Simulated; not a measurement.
# Pd3PbC (Pm-3m): following an unstable mode, part 2 of 3

Which phase does Pd3PbC (Pm-3m) fall into along its unstable mode, and how much energy does it gain?

DFT PBEsol, scalar-relativistic, plane waves, PAW; PAW set soft_1.

So far, highest frequency on the path or at a solved wavevector (cm⁻¹): step 2 (the dispersion) 553. Also lowest frequency on the path (cm⁻¹): step 2 -62.5.

**4. The mode frozen in, largest atomic shift 0.04 Å**

The atoms are moved along the unstable eigenvector, the largest shift by 0.04 Å, with the cell fixed.

Contents of input.yaml:

```yaml
crystal:
  lattice:
    - [4.2208841651, 0.0, 0.0]
    - [0.0, 4.2208841651, 0.0]
    - [0.0, 0.0, 4.2208841651]
  atoms:
    - { symbol: Pd, position: [-0.0026847404, 0.4987641976, 0.4987641976] }
    - { symbol: Pd, position: [0.5012358024, 0.4987641976, 0.0026847404] }
    - { symbol: Pd, position: [0.5012358024, 0.0026847404, 0.4987641976] }
    - { symbol: Pb, position: [0.0004266337, -0.0004266337, -0.0004266337] }
    - { symbol: C, position: [0.4945286319, 0.5054713681, 0.5054713681] }
kpoints:
  mp_grid: { grid: [8, 8, 8] }
hamiltonian:
  xc: pbesol
  pseudopotentials: { kind: paw, paw: { folder: soft_1 }, xc_functional: pbe }
scf:
  occupations: { method: methfessel_paxton, width: 0.2 }
output:
  forces: true
  stress: true
  eigenvalues: true
```

Started as:

```
$ dft run input.yaml --threads 4 --pin off --max-ram 10240MiB --backend cpu --events-out ev --progress --plain --runs-dir out
```

Numbers of over 12 decimals in the logs are rounded to 6 here.

Log:

```text
[...]
Crystal: 5 atoms, lattice volume = 75.199 Å³
Basis set: ecut = 420 eV, 1419 PW (Γ), exchange–correlation on 60×60×60 points (8 copies of the dense FFT grid, shifted against one another)
Bands: 44, of which v1, the nominal top of the filled ones, is band 36 counted from 1 (35 counted from 0)
Symmetry: 6 space group operations
[...]
k-points: 65 of 512 (time reversal used)
[...]
k-point 0: bands = [... 32 lower, 16.2078, 16.2078, 16.2089, 16.2155, 17.8006, 18.9150, 18.9150, 18.9202, ... 4 higher]
  k-point 1: bands = [... 32 lower, 16.1333, 16.2070, 16.3885, 16.3958, 17.5700, 19.1362, 19.1388, 19.3059, ... 4 higher]
  k-point 2: bands = [... 32 lower, 15.9028, 16.2078, 16.8211, 16.8333, 17.6360, 19.6166, 19.6891, 19.6973, ... 4 higher]
  k-point 64: bands = [... 32 lower, 15.3305, 16.0869, 16.0869, 16.0876, 16.4015, 18.9200, 18.9203, 18.9203, ... 4 higher]
[key lines of the parts left out:]
SCF converged after 8 iterations
Free energy (F): -32723.170131 eV
Fermi energy:    17.342492 eV
P = ⅓ Tr σ = 0.0079 GPa (0.079 kbar)
```

Elapsed: 4.6 s, on 4 threads of Arm Neoverse V2, shared host; peak memory 0.5 GiB; 18 s of CPU time.

This step gave:

```yaml
pressure: 0.007871 GPa
energy_from_the_undistorted_cell: -0.024 meV/atom
```

The energy, extrapolated to zero smearing, is -0.02 meV/atom against the undistorted cell.

The run ends at a pressure of 0.01 GPa, with forces up to 0.0047 eV/Å.

**5. Energy along the mode, all amplitudes (two of the runs are shown above)**

An imaginary frequency means negative curvature, so the energy should fall and then rise again as anharmonic terms take over.

Numbers from this step:

- depth at the lowest point sampled: 0.024 meV/atom
- largest atomic shift at that point: 0.04 Å

The energy from the parent by largest atomic shift:

```csv
largest atomic shift (Å),energy from the parent (meV/atom)
0.000,0
0.040,-0.024
0.080,-0.018
0.140,0.498
0.220,3.58
0.320,15.4
```

Displacement at unit largest shift by atom:

| atom | x (Å) | y (Å) | z (Å) | size |
| --- | --- | --- | --- | --- |
| Pd1 | -0.283 | -0.130 | -0.130 | 0.337 |
| Pd2 | 0.130 | -0.130 | 0.283 | 0.337 |
| Pd3 | 0.130 | 0.283 | -0.130 | 0.337 |
| Pb4 | 0.045 | -0.045 | -0.045 | 0.078 |
| C5 | -0.577 | 0.577 | 0.577 | 0.999 |

The lowest of the steps tried is at 0.04 Å, 0.024 meV/atom below the parent; the bottom of the well need not coincide with a step.

**6. Relaxing from the distorted cell**

Starting from the lowest point found, all atoms and the cell are let go, so that strain and other modes of the same symmetry can join in.

input.yaml, as its differences from that of step 4:

```diff
@@ -22 +22,6 @@
   eigenvalues: true
+relax:
+  adjacent_minimum: "off"
+  f_tol: 0.002
+  max_steps: 120
+  cell: { stress_tol: 0.03 }
```

Log:

```text
[...]
Crystal: 5 atoms, lattice volume = 75.199 Å³
Basis set: ecut = 420 eV, 1419 PW (Γ), exchange–correlation on 60×60×60 points (8 copies of the dense FFT grid, shifted against one another)
Bands: 44, of which v1, the nominal top of the filled ones, is band 36 counted from 1 (35 counted from 0)
Symmetry: 6 space group operations
[...]
k-points: 65 of 512 (time reversal used)
[...]
SCF iter   1: F=—  HF=-32728.993169 eV  |F-HF|=—  |Δ(HF+E_count)|=         —  Δρ=1.73e-1  dr2=2.82e1  ethr=3.10e-3  ⟨swp⟩=6.5  Hψ=11618  notcnv=0
[...]
SCF iter   8: F=-32723.170131 eV  HF=-32723.170131 eV  |F-HF|=6.23e-9  |Δ(HF+E_count)|=   6.73e-7  S|Δr|=    0.00e0  Δρ=8.84e-6  dr2=4.16e-8  ethr=1.39e-10  ⟨swp⟩=10.7  Hψ=14755  notcnv=0
SCF 1 converged in 8 iterations: F = -32723.170131 eV  dr2 = 4.16e-8
[...]
relax step   1: F+E_penalty+E_count = -32723.17013070 eV  Δ(F+E_penalty+E_count) = +0.000e0 eV  max|allowed force component| = 4.347e-3 eV/Å  Δτ_max = 0.0000 Å  P = +0.008 GPa  Ω = 75.199 Å³  (8 SCF iters, dr2 threshold 1.00e-7 eV, accepted)
Crystal: 5 atoms, lattice volume = 75.203 Å³
[...]
SCF iter   4: F=-32723.170144 eV  HF=-32723.170144 eV  |F-HF|=6.55e-10  |Δ(HF+E_count)|=   5.59e-9  S|Δr|=    0.00e0  Δρ=1.57e-6  dr2=1.62e-9  ethr=3.90e-12  ⟨swp⟩=6.1  Hψ=11982  notcnv=0
SCF 2 converged in 4 iterations: F = -32723.170144 eV  dr2 = 1.62e-9
relax step   2: F+E_penalty+E_count = -32723.17014373 eV  Δ(F+E_penalty+E_count) = -1.303e-5 eV  max|allowed force component| = 2.478e-3 eV/Å  Δτ_max = 0.0010 Å  P = -0.001 GPa  Ω = 75.203 Å³  energy of the carried Pulay correction = -1.933e-6 eV  (4 SCF iters, dr2 threshold 2.81e-9 eV, accepted)
Crystal: 5 atoms, lattice volume = 75.197 Å³
[...]
SCF iter   6: F=-32723.170159 eV  HF=-32723.170159 eV  |F-HF|=2.91e-11  |Δ(HF+E_count)|=  1.35e-10  S|Δr|=    0.00e0  Δρ=3.07e-7  dr2=6.16e-11  ethr=1.00e-12  ⟨swp⟩=5.3  Hψ=10402  notcnv=0
SCF 3 converged in 6 iterations: F = -32723.170159 eV  dr2 = 6.16e-11
relax step   3: F+E_penalty+E_count = -32723.17015868 eV  Δ(F+E_penalty+E_count) = -1.494e-5 eV  max|allowed force component| = 5.121e-3 eV/Å  Δτ_max = 0.0015 Å  P = +0.011 GPa  Ω = 75.197 Å³  energy of the carried Pulay correction = +7.701e-7 eV  (6 SCF iters, dr2 threshold 3.84e-10 eV, accepted)
[...]
relax step   4: F+E_penalty+E_count = -32723.17015988 eV  Δ(F+E_penalty+E_count) = -1.200e-6 eV  max|allowed force component| = 5.441e-3 eV/Å  Δτ_max = 0.0010 Å  P = -0.006 GPa  Ω = 75.205 Å³  energy of the carried Pulay correction = -2.985e-6 eV  (5 SCF iters, dr2 threshold 1.64e-9 eV, accepted)
[...]
relax step   5: F+E_penalty+E_count = -32723.17023647 eV  Δ(F+E_penalty+E_count) = -7.659e-5 eV  max|allowed force component| = 3.883e-3 eV/Å  Δτ_max = 0.0132 Å  P = -0.017 GPa  Ω = 75.213 Å³  energy of the carried Pulay correction = -7.127e-6 eV  (6 SCF iters, dr2 threshold 1.85e-9 eV, accepted)
[...]
relax step   6: F+E_penalty+E_count = -32723.16975862 eV  Δ(F+E_penalty+E_count) = +4.779e-4 eV  max|allowed force component| = 1.656e-2 eV/Å  Δτ_max = 0.0465 Å  P = +0.174 GPa  Ω = 75.147 Å³  energy of the carried Pulay correction = +2.556e-5 eV  (8 SCF iters, dr2 threshold 9.42e-10 eV, rejected (line search))
[...]
relax step   7: F+E_penalty+E_count = -32723.17027337 eV  Δ(F+E_penalty+E_count) = -3.691e-5 eV  max|allowed force component| = 2.366e-3 eV/Å  Δτ_max = 0.0135 Å  P = +0.003 GPa  Ω = 75.209 Å³  energy of the carried Pulay correction = -5.120e-6 eV  (9 SCF iters, accepted)
[...]
relax step   8: F+E_penalty+E_count = -32723.17027340 eV  Δ(F+E_penalty+E_count) = -2.914e-8 eV  max|allowed force component| = 5.828e-4 eV/Å  Δτ_max = 0.0007 Å  P = -0.002 GPa  Ω = 75.211 Å³  energy of the carried Pulay correction = -5.922e-6 eV  (5 SCF iters, dr2 threshold 3.50e-10 eV, accepted)
[...]
SCF iter   4: F=-32723.170300 eV  HF=-32723.170300 eV  |F-HF|=7.28e-12  |Δ(HF+E_count)|=  8.00e-11  S|Δr|=    0.00e0  Δρ=1.05e-7  dr2=3.36e-12  ethr=1.00e-12  ⟨swp⟩=7.8  Hψ=13734  notcnv=0
SCF 9 converged in 4 iterations: F = -32723.170300 eV  dr2 = 3.36e-12
relax step   9: F+E_penalty+E_count = -32723.17029965 eV  Δ(F+E_penalty+E_count) = -2.624e-5 eV  max|allowed force component| = 5.825e-4 eV/Å  Δτ_max = 0.0000 Å  P = -0.002 GPa  Ω = 75.211 Å³  stress off target by 1.16e-2 GPa  SCF on the basis re-selected at this cell (its energy is not comparable with the rows above)  (4 SCF iters)
basis re-selected at this cell: Δ(F+E_penalty+E_count) = -2.624e-5 eV, ΔP = -0.000 GPa vs the last step (what re-selecting the basis moved, of the pressure what is left beyond the Pulay correction that the steps carried, after the strain that the cell walked since its last selection, with what the two solves' SCF thresholds leave and, on support functions, any second-order correction that the steps lacked; it is no m [...]
SCF converged after 4 iterations
[...]
Free energy (F): -32723.170300 eV
[...]
Internal energy: -32723.175184 eV  (E = F + TS)
E sigma→0 (E₀):  -32723.171521 eV
Entropy (-TS):   0.004885 eV (0.977 meV/atom)
Fermi energy:    17.345092 eV
[...]
--- Forces (eV/Å), atoms counted from 1 ---
  atom   1  Pd     0.00058252     0.00036516     0.00036516
  atom   2  Pd    -0.00036516     0.00036516    -0.00058252
  atom   3  Pd    -0.00036516    -0.00058252     0.00036516
  atom   4  Pb     0.00034537    -0.00034537    -0.00034537
  atom   5  C     -0.00019760     0.00019760     0.00019760
  max |Σ_I F_I| component: 4.49e-8 eV/Å
--- Stress (GPa, compression-positive) ---
       -0.002129       0.004742       0.004742
        0.004742      -0.002129      -0.004742
        0.004742      -0.004742      -0.002129
  P = ⅓ Tr σ = -0.0021 GPa (-0.021 kbar)
--- Band table (eV; the first three rows and the last of 65) ---
  k-point 0: bands = [... 32 lower, 16.2001, 16.2007, 16.2007, 16.2175, 17.7877, 18.9139, 18.9139, 18.9506, ... 4 higher]
  k-point 1: bands = [... 32 lower, 16.1285, 16.1975, 16.3761, 16.4048, 17.5702, 19.1345, 19.1517, 19.3107, ... 4 higher]
  k-point 2: bands = [... 32 lower, 15.8974, 16.1987, 16.8063, 16.8519, 17.6390, 19.6075, 19.6871, 19.7115, ... 4 higher]
  k-point 64: bands = [... 32 lower, 15.3315, 16.0758, 16.0871, 16.0871, 16.3954, 18.8926, 18.8926, 18.9226, ... 4 higher]
--- Relaxed structure (8 steps of the walk, 7 accepted, 1 SCFs on fresh bases) ---
  F+E_penalty+E_count = -32723.17029965 eV   max|allowed force component| = 5.825e-4 eV/Å   (the final SCF, on the basis selected at the relaxed cell)
  cell:  # Å, volume = 75.2106 Å³
    - [4.221113, 0.00503017, 0.00503017]
    - [0.00503017, 4.221113, -0.00503017]
    - [0.00503017, -0.00503017, 4.221113]
  atoms:
    - { symbol: Pd, position: [-0.00445949, 0.496685, 0.496685] }
    - { symbol: Pd, position: [0.503315, 0.496685, 0.00445949] }
    - { symbol: Pd, position: [0.503315, 0.00445949, 0.496685] }
    - { symbol: Pb, position: [0.00202281, -0.00202281, -0.00202281] }
    - { symbol: C, position: [0.490549, 0.509451, 0.509451] }
```

Wall time 41 s (4 threads); peak memory 0.55 GiB; 2.7 min of CPU time.

Step by step:

```
step  energy less that of the first step (eV)  largest force component (eV/Å)  pressure (GPa)  volume (Å³)
   1                                   0.0000                          0.0043            0.01        75.20
   2                                   0.0000                          0.0025            0.00        75.20
   3                                   0.0000                          0.0051            0.01        75.20
   4                                   0.0000                          0.0054           -0.01        75.20
   5                                  -0.0001                          0.0039           -0.02        75.21
   6                                   0.0004                          0.0166            0.17        75.15
   7                                  -0.0001                          0.0024            0.00        75.21
   8                                  -0.0001                          0.0006            0.00        75.21
  9*                                  -0.0002                          0.0006            0.00        75.21
```

Relaxation steps marked * repeat the geometry before them on a plane-wave basis chosen anew for their cell, so energy and pressure can jump there. Relaxation step 6 was tried and not accepted.

The run keeps the 6 symmetry operations that it works with, so distortions that break them were not tested.

```
conventional cell, symmetrised  before  after  change
                         a (Å)   5.969  5.977  +0.1 %
                         b (Å)   5.969  5.977  +0.1 %
                         c (Å)   7.311  7.294  -0.2 %
              volume (Å³/atom)   15.04  15.04  +0.0 %
```

The atoms that moved most (Å, as changes of fractional coordinates times the final cell):

```csv
atom,dx,dy,dz,length
C5,-0.017,0.017,0.017,0.029
Pd2,0.009,-0.009,0.008,0.015
Pd3,0.009,0.008,-0.009,0.015
Pd1,-0.008,-0.009,-0.009,0.015
Pb4,0.007,-0.007,-0.007,0.012
```

This step gave:

```yaml
pressure: -0.002129 GPa
```

The distorted start has space group R3m; the relaxation ends in R3m.

**7. The new phase in its own primitive cell**

The relaxed structure is symmetrised, reduced to its primitive cell and relaxed tightly, as its phonons need.

input.yaml, the sections that differ from step 6:

```yaml
crystal:
  lattice:
    - [2.9883347846, 1.7253158923, 2.4312526201]
    - [-2.9883347846, 1.7253158923, 2.4312526201]
    - [0.0, -3.4506317846, 2.4312526201]
  atoms:
    - { symbol: Pd, position: [0.5033150328, 0.5033150328, 0.9955405099] }
    - { symbol: Pd, position: [0.5033150328, 0.9955405099, 0.5033150328] }
    - { symbol: Pd, position: [0.9955405099, 0.5033150328, 0.5033150328] }
    - { symbol: Pb, position: [0.002022814, 0.002022814, 0.002022814] }
    - { symbol: C, position: [0.4905487406, 0.4905487406, 0.4905487406] }
kpoints:
  mp_grid: { grid: [9, 9, 9] }
relax:
  adjacent_minimum: "off"
  f_tol: 0.001
  max_steps: 60
  cell: { stress_tol: 0.01 }
# hamiltonian, scf, output: as in step 6
```

Log:

```text
[...]
Crystal: 5 atoms, lattice volume = 75.211 Å³
Basis set: ecut = 420 eV, 1419 PW (Γ), exchange–correlation on 60×60×60 points (8 copies of the dense FFT grid, shifted against one another)
Bands: 44, of which v1, the nominal top of the filled ones, is band 36 counted from 1 (35 counted from 0)
Symmetry: 6 space group operations
[...]
k-points: 85 of 729 (time reversal used)
[...]
cell:  # Å, volume = 75.1775 Å³
    - [2.988948, 1.725670, 2.429185]
    - [-2.988948, 1.725670, 2.429185]
    - [0, -3.451340, 2.429185]
  atoms:
    - { symbol: Pd, position: [0.503853, 0.503853, 0.995113] }
    - { symbol: Pd, position: [0.503853, 0.995113, 0.503853] }
    - { symbol: Pd, position: [0.995113, 0.503853, 0.503853] }
    - { symbol: Pb, position: [0.00247209, 0.00247209, 0.00247209] }
    - { symbol: C, position: [0.489450, 0.489450, 0.489450] }
[key lines of the parts left out:]
SCF converged after 4 iterations
Free energy (F): -32723.160954 eV
Fermi energy:    17.350063 eV
P = ⅓ Tr σ = -0.0011 GPa (-0.011 kbar)
```

Wall time 44 s (4 threads); peak memory 0.6 GiB; 2.9 min of CPU time.

The steps of the relaxation:

| step | energy less that of the first step (eV) | largest force component (eV/Å) | pressure (GPa) | volume (Å³) |
| --- | --- | --- | --- | --- |
| 1 | 0.0000 | 0.0043 | -0.08 | 75.21 |
| 2 | 0.0000 | 0.0035 | 0.03 | 75.16 |
| 3 | 0.0000 | 0.0037 | 0.00 | 75.17 |
| 4 | 0.0000 | 0.0038 | 0.00 | 75.18 |
| 5 | 0.0000 | 0.0041 | -0.03 | 75.19 |
| 6 | 0.0000 | 0.0009 | 0.00 | 75.18 |
| 7 | 0.0000 | 0.0001 | 0.00 | 75.18 |
| 8* | 0.0000 | 0.0001 | 0.00 | 75.18 |

Relaxation steps marked * repeat the geometry before them on a plane-wave basis chosen anew for their cell, so energy and pressure can jump there.

Forces are held to the 6 operations that the run works with; a distortion that breaks them can't arise in this run.

```csv
"conventional cell, symmetrised",before,after,change
a (Å),5.977,5.978,+0.0 %
b (Å),5.977,5.978,+0.0 %
c (Å),7.294,7.288,-0.1 %
volume (Å³/atom),15.04,15.04,-0.0 %
```

Numbers from this step:

| Property | Result |
| --- | --- |
| pressure | -0.001137 GPa |

The largest force component left is 0.087 meV/Å and the pressure is -0.001 GPa, within the tolerances set. The cell now holds 15.04 Å³/atom.

[end of part 2 of 3]

[Logs are printed without paths, hosts, clocks, repeated set-up lines and the standing remarks that a program may print on its own settings, such as how far it seeks lower states.]

[Hosts, paths, dates, database ids (printed as entryN), source tags and the programs' standing remarks are cut or masked in the printed files.]
